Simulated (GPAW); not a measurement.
# MgBr2 (1T monolayer): G0W0 with GPAW, start to end

Aim: the G0W0 gap of MgBr2 (1T monolayer) on PBE, step by step.

Method: PBE and many-body steps on it, plane waves, in GPAW 26.7.0.

## Step 1: The starting structure

The cell holds 3 atoms: 1 Mg and 2 Br. Cell: a = 3.740 Å, b = 3.740 Å, c = 14.000 Å, α = 90.0°, β = 90.0°, γ = 120.0°. Vacuum lies along c.

Structure file:

```cif
data_structure
_symmetry_space_group_name_H-M 'P 1'
_symmetry_Int_Tables_number 1
_cell_length_a 3.7400
_cell_length_b 3.7400
_cell_length_c 14.0000
_cell_angle_alpha 90.000
_cell_angle_beta 90.000
_cell_angle_gamma 120.000
_cell_volume 169.59
loop_
_atom_site_label
_atom_site_type_symbol
_atom_site_fract_x
_atom_site_fract_y
_atom_site_fract_z
_atom_site_occupancy
Mg1 Mg 0.00000 0.00000 0.50000 1
Br2 Br 0.33333 0.66667 0.60855 1
Br3 Br 0.66667 0.33333 0.39145 1
```

The start is a generated structure, not a measured one.

## Step 2: Relaxation

This step: GPAW 26.7.0; DFT, PBE, plane waves, PAW.

A relaxation at this level of theory: leftover forces would pass straight into the levels.

Input file run.py:

```python
import json
import numpy as np
from gpaw.mpi import world
from ase import Atoms
from ase.constraints import FixSymmetry
from ase.filters import FrechetCellFilter
from ase.optimize import BFGS
from gpaw import GPAW, PW, FermiDirac

atoms = Atoms(['Mg', 'Br', 'Br'],
    cell=[[3.7400031000, 0.0000000000, 0.0000000000],
      [-1.8700015500, 3.2389376948, 0.0000000000],
      [0.0000000000, 0.0000000000, 14.0000000000]],
    scaled_positions=[[0.0000000000, 0.0000000000, 0.5000000000],
      [0.3333333333, 0.6666666667, 0.6085503918],
      [0.6666666667, 0.3333333333, 0.3914496082]],
    pbc=(True, True, False))
atoms.set_constraint(FixSymmetry(atoms))
atoms.calc = GPAW(mode=PW(550),
    xc='PBE',
    kpts={'size': (9, 9, 1), 'gamma': True},
    occupations=FermiDirac(0.02),
    convergence={'density': 1e-5},
    txt='relax.txt')
steps = []
opt = BFGS(FrechetCellFilter(atoms, mask=[1, 1, 0, 0, 0, 1]), logfile='bfgs.log')
opt.attach(lambda: steps.append([atoms.get_potential_energy(), atoms.cell[:], atoms.positions.copy(), atoms.get_forces()]))
converged = opt.run(fmax=0.03, steps=50)
res = {'converged': bool(converged), 'steps': steps, 'cell': atoms.cell[:], 'frac': atoms.get_scaled_positions()}

if world.rank == 0:
    with open('result.json', 'w') as f:
        json.dump(res, f, default=lambda x: x.tolist())
```

Run with:

```sh
> mpirun -n 4 gpaw python run.py
```

Numbers of over 12 decimals in the logs are rounded to 6 here.

What it wrote:

```text
Step     Time          Energy          fmax
BFGS:    0        -9.328427        0.568386
BFGS:    1        -9.338821        0.509532
BFGS:    2        -9.378930        0.122876
[...]
BFGS:    6        -9.387296        0.065921
BFGS:    7        -9.388045        0.021197
```

It took 59 s on 4 MPI ranks of Arm Neoverse V1, shared host; peak memory 1.1 GiB; 3.9 min of CPU time.

Relaxation path:

| step | energy less that of the first step (eV) | largest force (eV/Å) |
| --- | --- | --- |
| 1 | 0.0000 | 0.2410 |
| 2 | -0.0104 | 0.1935 |
| 3 | -0.0505 | 0.1229 |
| 4 | -0.0517 | 0.1433 |
| 5 | -0.0537 | 0.1520 |
| 6 | -0.0565 | 0.1287 |
| 7 | -0.0589 | 0.0659 |
| 8 | -0.0596 | 0.0130 |

The atoms that moved most (Å):

| atom | dx | dy | dz | length |
| --- | --- | --- | --- | --- |
| Br3 | 0.000 | 0.000 | 0.011 | 0.011 |
| Br2 | 0.000 | 0.000 | -0.011 | 0.011 |

Final coordinates:

```xyz
3
Lattice="3.8830 0.0000 0.0000 -1.9415 3.3628 0.0000 0.0000 0.0000 14.0000" Properties=species:S:1:pos:R:3
Mg    0.0000    0.0000    7.0000
Br    0.0000    2.2419    8.5087
Br    1.9415    1.1209    5.4913
```

## Step 3: Ground state

The ground-state density comes first.

Input file run.py:

```python
import json
import numpy as np
from gpaw.mpi import world
from ase import Atoms
from gpaw import GPAW, PW, FermiDirac

atoms = Atoms(['Mg', 'Br', 'Br'],
    cell=[[3.8830343742, 0.0000000000, 0.0000000000],
      [-1.9415171871, 3.3628064118, 0.0000000000],
      [0.0000000000, 0.0000000000, 14.0000000000]],
    scaled_positions=[[0.0000000000, 0.0000000000, 0.5000000000],
      [0.3333333333, 0.6666666667, 0.6077671364],
      [0.6666666667, 0.3333333333, 0.3922328636]],
    pbc=(True, True, False))
calc = GPAW(mode=PW(450),
    xc='PBE',
    kpts={'size': (9, 9, 1), 'gamma': True},
    occupations=FermiDirac(0.001),
    nbands=-7,
    convergence={'density': 1e-6, 'bands': -3},
    maxiter=100,
    txt='gs.txt')
atoms.calc = calc
res = {'energy': atoms.get_potential_energy()}
kpts = calc.get_ibz_k_points()
res['kpts'] = kpts
res['eigenvalues'] = [calc.get_eigenvalues(kpt=k) for k in range(len(kpts))]
res['n_electrons'] = calc.get_number_of_electrons()
calc.write('gs.gpw')

if world.rank == 0:
    with open('result.json', 'w') as f:
        json.dump(res, f, default=lambda x: x.tolist())
```

Run with:

```sh
> mpirun -n 4 gpaw python run.py
```

What it wrote:

```text
__  _  _
 | _ |_)|_||  |
 |__||  | ||/\| - 26.7.0

Input parameters:
  mode=PW(ecut=450.000000),
  convergence={'density': 1e-06, 'bands': -3},
  kpts=MonkhorstPack(size=(9, 9, 1), gamma=True),
  maxiter=100,
  nbands=-7,
  occupations=Occupations(name='fermi-dirac', width=0.001, fixmagmom=False),
  xc=XC(name='PBE')
  [... matrices ...]
Diagonalizing LCAO Hamiltonian
Converting LCAO to pw mode

         Br

       Mg
             Br

Atoms  # Å, Bohr magnetons
|   | symbol |         x |        y |        z |    initial magnetic moments |
| 0 |     Mg |  0.000000 | 0.000000 | 7.000000 | ( 0.0000,  0.0000,  0.0000) |
| 1 |     Br | -0.000000 | 2.241871 | 8.508740 | ( 0.0000,  0.0000,  0.0000) |
| 2 |     Br |  1.941517 | 1.120935 | 5.491260 | ( 0.0000,  0.0000,  0.0000) |

Unit cell  # Å
| periodic |         x |        y |         z |   lengths |     angles |
|      yes |  3.883034 | 0.000000 |  0.000000 |  3.883034 |  90.000000 |
|      yes | -1.941517 | 3.362806 |  0.000000 |  3.883034 |  90.000000 |
|       no |  0.000000 | 0.000000 | 14.000000 | 14.000000 | 120.000000 |

Number of symmetries: 12
Symmetry operations  # r_c * U_cc + t_c -> r_c
|    | kind |            matrix            |
|  0 |  σ   |  1, 1, 0,  0,-1, 0,  0, 0, 1 |
|  1 |  S6  |  1, 1, 0, -1, 0, 0,  0, 0,-1 |
|  2 |  E   |  1, 0, 0,  0, 1, 0,  0, 0, 1 |
|  3 |  C2  |  1, 0, 0, -1,-1, 0,  0, 0,-1 |
|  4 |  C2  |  0, 1, 0,  1, 0, 0,  0, 0,-1 |
|  5 |  C3  |  0, 1, 0, -1,-1, 0,  0, 0, 1 |
|  6 |  S6  |  0,-1, 0,  1, 1, 0,  0, 0,-1 |
|  7 |  σ   |  0,-1, 0, -1, 0, 0,  0, 0, 1 |
|  8 |  σ   | -1, 0, 0,  1, 1, 0,  0, 0, 1 |
|  9 |  i   | -1, 0, 0,  0,-1, 0,  0, 0,-1 |
| 10 |  C3  | -1,-1, 0,  1, 0, 0,  0, 0, 1 |
| 11 |  C2  | -1,-1, 0,  0, 1, 0,  0, 0,-1 |

BZ-sampling:
  Number of BZ points: 81
  Number of IBZ points: 12

  Monkhorst-Pack size: [9, 9, 1]
  Monkhorst-Pack shift: [0, 0, 0]

K-points  # in reciprocal-cell coordinates
|     |                                coordinates |     weight |
|   0 | (  0.00000000,   0.00000000,   0.00000000) | 0.01234568 |
|   1 | (  0.11111111,   0.00000000,   0.00000000) | 0.07407407 |
|   2 | (  0.22222222,  -0.11111111,   0.00000000) | 0.07407407 |
|   3 | (  0.22222222,   0.00000000,   0.00000000) | 0.07407407 |
|   4 | (  0.33333333,  -0.11111111,   0.00000000) | 0.14814815 |
|   5 | (  0.33333333,   0.00000000,   0.00000000) | 0.07407407 |
|   6 | (  0.33333333,   0.33333333,   0.00000000) | 0.02469136 |
|   7 | (  0.44444444,  -0.22222222,   0.00000000) | 0.07407407 |
|   8 | (  0.44444444,  -0.11111111,   0.00000000) | 0.14814815 |
|   9 | (  0.44444444,   0.00000000,   0.00000000) | 0.07407407 |
| ... |                                            |            |
|  11 | (  0.44444444,   0.44444444,   0.00000000) | 0.07407407 |

Plane wave coefficients: 4009
Cutoff: 450.000000 eV

Spin-components: 1 (collinear spins)
Bands:           19
Projectors:      15
Spin-degeneracy: 2
Datatype:        complex128

  Storage: CPU
  Wave functions: 14_624_832 bytes (3_656_208 per core)
  Projectors: 16_934_016 bytes (4_233_504 per core)
  [... matrices ...]
Parallelization:
  kpt:    4
  domain: 1
  band:   1

Density:
  Valence electrons: 24.0
  Components: 1
  Grid points: [20 20 70]
  Charge: 0.0  # |e|

Potential:
  Grid points: [20 20 70]

species:
  Mg:
    name:    Magnesium
    Z:       12.0
    valence: 10
    core:    2
    charge:  0.0  # [|e|]
    compensation charges:
      type: gauss
      rc: 0.33  # [Å]
      lmax: 2
    cutoffs:
      filter: 1.86  # [Å]
      core: 0.54  # [Å]
    projectors
    | kind |    occ | energy [eV] | rcut [Å] |
    |   2s |  2.000 |     -79.840 |    1.090 |
    |   3s |  2.000 |      -4.705 |    1.090 |
    |   2p |  6.000 |     -46.613 |    1.085 |
    |   3p |  0.000 |      -1.330 |    1.085 |
    |    d |        |       0.000 |    1.037 |

    Using partial waves for Mg as LCAO basis

  Br:
    name:    Bromine
    Z:       35.0
    valence: 7
    core:    28
    charge:  0.0  # [|e|]
    compensation charges:
      type: gauss
      rc: 0.35  # [Å]
      lmax: 2
    cutoffs:
      filter: 1.98  # [Å]
      core: 2.38  # [Å]
    projectors
    | kind |    occ | energy [eV] | rcut [Å] |
    |   4s |  2.000 |     -20.121 |    1.111 |
    |   4p |  5.000 |      -7.861 |    1.111 |
    |    s |        |       7.091 |    1.111 |
    |    p |        |      19.351 |    1.111 |
    |    d |        |       0.000 |    1.111 |

    Using partial waves for Br as LCAO basis

Reference energy: -147254.140347  # eV

eigensolver:
  PPCG
  Converge bands: -3
  niter=2

density mixing:
  MSR1-Mixer
  Pratt-step length: 0.05
  Maximum mixing coefficient: 0.75
  Old densities: 10
  SVD Regularization: 0.005
  Good broyden scale: 1.0
  Trust region scale: 1.0
  Backstep threshold: 4.0
  History deletion threshold: 6.0
  Fourier metric: weight=20.0, sigma=0.015

occupation numbers:
  Fermi-Dirac:
    width: 0.0010  # eV

poisson solver:
  ecut: 3600.000000  # eV

xc functional:
  name: PBE with 2 nearest neighbor stencil

Initialization done in: 0.897 s

convergence criteria:
- Maximum integral of absolute [dens]ity change: 1e-06 electrons / valence electron
- Maximum [total energy] change in last 3 cyles: 0.0005 eV / valence electron
- Maximum integral of absolute [eigenst]ate change: 4e-08 eV^2 / valence electron
maximum number of iterations: 100

SCF iterations
|iter     |     time |      energy | eigst |  dens |
|iter:   1|  |   -9.536107 | +0.62 |       |
|iter:   2|  |   -9.502741 | +0.36 | -1.30 |
|iter:   3|  |   -9.371687 | -0.98 | -1.33 |
|iter:   4|  |   -9.366442 | -1.56 | -1.86 |
|iter:   5|  |   -9.364672c| -2.28 | -2.21 |
|iter:   6|  |   -9.365170c| -3.36 | -2.55 |
|iter:   7|  |   -9.365186c| -4.24 | -3.42 |
|iter:   8|  |   -9.365188c| -4.71 | -3.98 |
|iter:   9|  |   -9.365189c| -5.26 | -4.58 |
|iter:  10|  |   -9.365189c| -5.64 | -5.44 |
|iter:  11|  |   -9.365189c| -6.23 | -5.81 |
|iter:  12|  |   -9.365189c| -6.90 | -6.19c|
|iter:  13|  |   -9.365189c| -7.24 | -6.67c|
|iter:  14|  |   -9.365189c| -7.62c| -6.39c|

Converged in 14 steps
SCF loop duration: 5.120 s (0.366 s/step)
Energy contributions relative to reference atoms: (reference = -147254.140347)
  [... matrices ...]
Energy contributions:
  Kinetic:          10.953370
  Coulomb:         -10.295709
  Zero:             -0.077970
  External:          0.000000
  Xc:               -9.944880
  Entropy:          -0.000000
  Spinorbit:         0.000000
  ----------------------------
  Free energy:      -9.365189
  Extrapolated:     -9.365189

dipole moment: (-2.787472, -4.828042, -0.000021)  # |e|*Ang

Fermi level: -1.284
Eigenvalues  # (at kpt = [0.000, 0.000, 0.000])
| band index |      eig [eV] | occ [0-2] |
|          0 |       -78.093 |     2.000 |
|        ... |               |           |
|          4 |       -17.193 |     2.000 |
|          5 |       -16.702 |     2.000 |
|          6 |        -6.438 |     2.000 |
|          7 |        -4.147 |     2.000 |
|          8 |        -4.055 |     2.000 |
|          9 |        -4.055 |     2.000 |
|         10 |        -3.742 |     2.000 |
|         11 |        -3.742 |     2.000 |
|         12 |         1.024 |     0.000 |
|         13 |         2.289 |     0.000 |
|         14 |         3.368 |     0.000 |
|         15 |         3.703 |     0.000 |
|         16 |         5.154 |     0.000 |
|         17 |         5.154 |     0.000 |
|         18 |         5.599 |     0.000 |

Gap: 4.767 eV
Transition (v -> c):
  (s=0, k=0, n=11, [0.00, 0.00, 0.00]) -> (s=0, k=0, n=12, [0.00, 0.00, 0.00])
No difference between direct/indirect transitions
vacuum-level: 3.681  # V
# Writing to gs.gpw (mode='')
  [... matrices ...]
```

Elapsed: 7.8 s, on 4 MPI ranks; peak memory 0.74 GiB; 31 s of CPU time.

Numbers from this step:

```
total energy               : -9.365 eV
gap                        : 4.767 eV
k of the valence top       : 0, 0, 0
k of the conduction bottom : 0, 0, 0
least direct gap           : 4.767 eV
```

The gap is direct, at Γ.

## Step 4: Bands along the symmetry lines

Levels along a band path, at the cheap level, show where the edges lie and whether the meshes to come will hold them.

Input file run.py:

```python
import json
import numpy as np
from gpaw.mpi import world
from gpaw import GPAW

path = [[0.000000, 0.000000, 0.000000],
    [0.062500, 0.000000, 0.000000],
    [0.125000, 0.000000, 0.000000],
    [0.187500, 0.000000, 0.000000],
    [0.250000, 0.000000, 0.000000],
    [0.312500, 0.000000, 0.000000],
    [0.375000, 0.000000, 0.000000],
    [0.437500, 0.000000, 0.000000],
    [0.500000, 0.000000, 0.000000],
    [0.479167, 0.041667, 0.000000],
    [0.458333, 0.083333, 0.000000],
    [0.437500, 0.125000, 0.000000],
    [0.416667, 0.166667, 0.000000],
    [0.395833, 0.208333, 0.000000],
    [0.375000, 0.250000, 0.000000],
    [0.354167, 0.291667, 0.000000],
    [0.333333, 0.333333, 0.000000],
    [0.291667, 0.291667, 0.000000],
    [0.250000, 0.250000, 0.000000],
    [0.208333, 0.208333, 0.000000],
    [0.166667, 0.166667, 0.000000],
    [0.125000, 0.125000, 0.000000],
    [0.083333, 0.083333, 0.000000],
    [0.041667, 0.041667, 0.000000],
    [0.000000, 0.000000, 0.000000]]
calc = GPAW('gs.gpw').fixed_density(kpts=path,
    symmetry='off',
    nbands=22,
    convergence={'bands': 18},
    txt='bands.txt')
res = {}
kpts = calc.get_ibz_k_points()
res['kpts'] = kpts
res['eigenvalues'] = [calc.get_eigenvalues(kpt=k) for k in range(len(kpts))]
res['n_electrons'] = calc.get_number_of_electrons()

if world.rank == 0:
    with open('result.json', 'w') as f:
        json.dump(res, f, default=lambda x: x.tolist())
```

Run with:

```sh
> mpirun -n 4 gpaw python run.py
```

What it wrote:

```text
Diagonalizing LCAO Hamiltonian
Converting LCAO to pw mode
convergence criteria:
- Maximum integral of absolute [eigenst]ate change: 4e-08 eV^2 / valence electron
maximum number of iterations: 100

SCF iterations
|iter     |     time |      energy | eigst |  dens |
|iter:   1|  |             | +1.35 |       |
|iter:   2|  |             | +0.70 |       |
|iter:   3|  |             | -0.32 |       |
[...]
|iter:  10|  |             | -6.44 |       |
|iter:  11|  |             | -7.13 |       |
|iter:  12|  |             | -7.64c|       |
SCF steps: 12
  __  _  _
 | _ |_)|_||  |
 |__||  | ||/\| - 26.7.0

Input parameters:
  mode=PW(ecut=450.000000),
  convergence={'bands': 18},
  gpts=array([20, 20, 70]),
  kpts=KPoints(kpts=array([[0.      , 0.      , 0.      ],
         [0.0625  , 0.      , 0.      ],
         [0.125   , 0.      , 0.      ],
         [0.1875  , 0.      , 0.      ],
[...]
[0.479167, 0.041667, 0.      ],
         [0.458333, 0.083333, 0.      ],
[...]
[0.416667, 0.166667, 0.      ],
[...]
[0.25    , 0.25    , 0.      ],
[...]
[0.125   , 0.125   , 0.      ],
         [0.083333, 0.083333, 0.      ],
         [0.041667, 0.041667, 0.      ],
         [0.      , 0.      , 0.      ]])),
  maxiter=100,
  nbands=22,
  occupations=Occupations(name='fermi-dirac', width=0.001, fixmagmom=False),
  parallel={},
  symmetry=Symmetry(point_group=False, time_reversal=False),
  xc=XC(name='PBE')
  [... matrices ...]
timing:  # [seconds]
  Total: 0.026  # ━━━━━━━━━━━━━━━━━━━━━━━━━━━━━━━━━━━━━━━━━━━━━━━━━━━━━━━━━━━
```

The job ended after 11 s (4 MPI ranks; peak memory 0.8 GiB; 44 s of CPU time).

This step gave:

- gap: 4.767 eV
- k of the valence top: 0, 0, 0
- k of the conduction bottom: 0, 0, 0
- least direct gap: 4.767 eV

The gap is 4.767 eV, as in the run before at this level.

The electronic bands at the labelled points (eV, zero at the top of the highest filled band):

| point | band 9 | band 10 | band 11 | band 12 | band 13 | band 14 | band 15 | band 16 |
| --- | --- | --- | --- | --- | --- | --- | --- | --- |
| Γ | -0.31 | -0.31 | 0.00 | 0.00 | 4.77 | 6.03 | 7.11 | 7.45 |
| halfway | -1.06 | -0.73 | -0.29 | -0.17 | 6.01 | 6.75 | 7.65 | 7.91 |
| M | -1.08 | -1.05 | -0.50 | -0.38 | 5.45 | 6.82 | 7.46 | 8.70 |
| halfway | -1.62 | -1.20 | -0.62 | -0.44 | 6.01 | 7.58 | 7.98 | 8.77 |
| K | -2.21 | -1.60 | -0.55 | -0.55 | 6.36 | 8.19 | 8.19 | 9.47 |
| halfway | -1.42 | -0.67 | -0.54 | -0.24 | 6.34 | 7.32 | 7.49 | 8.29 |
| Γ | -0.31 | -0.31 | 0.00 | 0.00 | 4.77 | 6.03 | 7.11 | 7.45 |

## Step 5: Empty states on the mesh, 9×9×1 mesh, 307 bands

The sums over transitions need many empty states on a uniform mesh; this step solves for them.

Input file run.py:

```python
import json
import numpy as np
from gpaw.mpi import world
from gpaw import GPAW

calc = GPAW('gs.gpw').fixed_density(kpts={'size': (9, 9, 1), 'gamma': True},
    parallel={'domain': 1, 'band': 1},
    txt='nscf.txt')
calc.diagonalize_full_hamiltonian(nbands=307)
calc.write('full.gpw', mode='all')
res = {}
kpts = calc.get_ibz_k_points()
res['kpts'] = kpts
res['eigenvalues'] = [calc.get_eigenvalues(kpt=k) for k in range(len(kpts))]
res['n_electrons'] = calc.get_number_of_electrons()

if world.rank == 0:
    with open('result.json', 'w') as f:
        json.dump(res, f, default=lambda x: x.tolist())
```

Run with:

```sh
> mpirun -n 4 gpaw python run.py
```

What it wrote:

```text
Diagonalizing LCAO Hamiltonian
Converting LCAO to pw mode
convergence criteria:
- Maximum integral of absolute [eigenst]ate change: 4e-08 eV^2 / valence electron
maximum number of iterations: 100

SCF iterations
|iter     |     time |      energy | eigst |  dens |
|iter:   1|  |             | +0.90 |       |
|iter:   2|  |             | +0.27 |       |
|iter:   3|  |             | -0.69 |       |
[...]
|iter:  13|  |             | -7.07 |       |
|iter:  14|  |             | -7.24 |       |
|iter:  15|  |             | -7.45c|       |
SCF steps: 15
  __  _  _
 | _ |_)|_||  |
 |__||  | ||/\| - 26.7.0

Input parameters:
  mode=PW(ecut=450.000000),
  convergence={'density': 1e-06, 'bands': -3},
  gpts=array([20, 20, 70]),
  kpts=MonkhorstPack(size=(9, 9, 1), gamma=True),
  maxiter=100,
  nbands=19,
  occupations=Occupations(name='fermi-dirac', width=0.001, fixmagmom=False),
  parallel={'domain': 1, 'band': 1},
  xc=XC(name='PBE')
Matrix size: 4009x4009
# Writing to full.gpw (mode='all')
  [... matrices ...]

timing:  # [seconds]
  Total: 159.040  # ━━━━━━━━━━━━━━━━━━━━━━━━━━━━━━━━━━━━━━━━━━━━━━━━━━━━━━━━━
```

Wall time 2.8 min (4 MPI ranks); peak memory 5.8 GiB; 11 min of CPU time.

Numbers from this step:

| Item | Value |
| --- | --- |
| gap | 4.767 eV |
| k of the valence top | 0, 0, 0 |
| k of the conduction bottom | 0, 0, 0 |
| least direct gap | 4.767 eV |
| k points computed | 12 |
| lowest point of the top converged band, above the valence top | 81.1005 eV |

On this mesh the gap is 4.767 eV.

(Continued in part 2 of 2.)

[Paths, hosts, dates, memory and timing lines, banners, echoed tables and standing remarks are left out of the program output.]

[Logs are printed without paths, hosts, clocks, repeated set-up lines and the standing remarks that a program may print on its own settings, such as how far it seeks lower states.]

[Runs of the session that timed out or met a known fault of the program may be left out.]

[Hosts, paths, dates, database ids (printed as entryN), source tags and the programs' standing remarks are cut or masked in the printed files.]
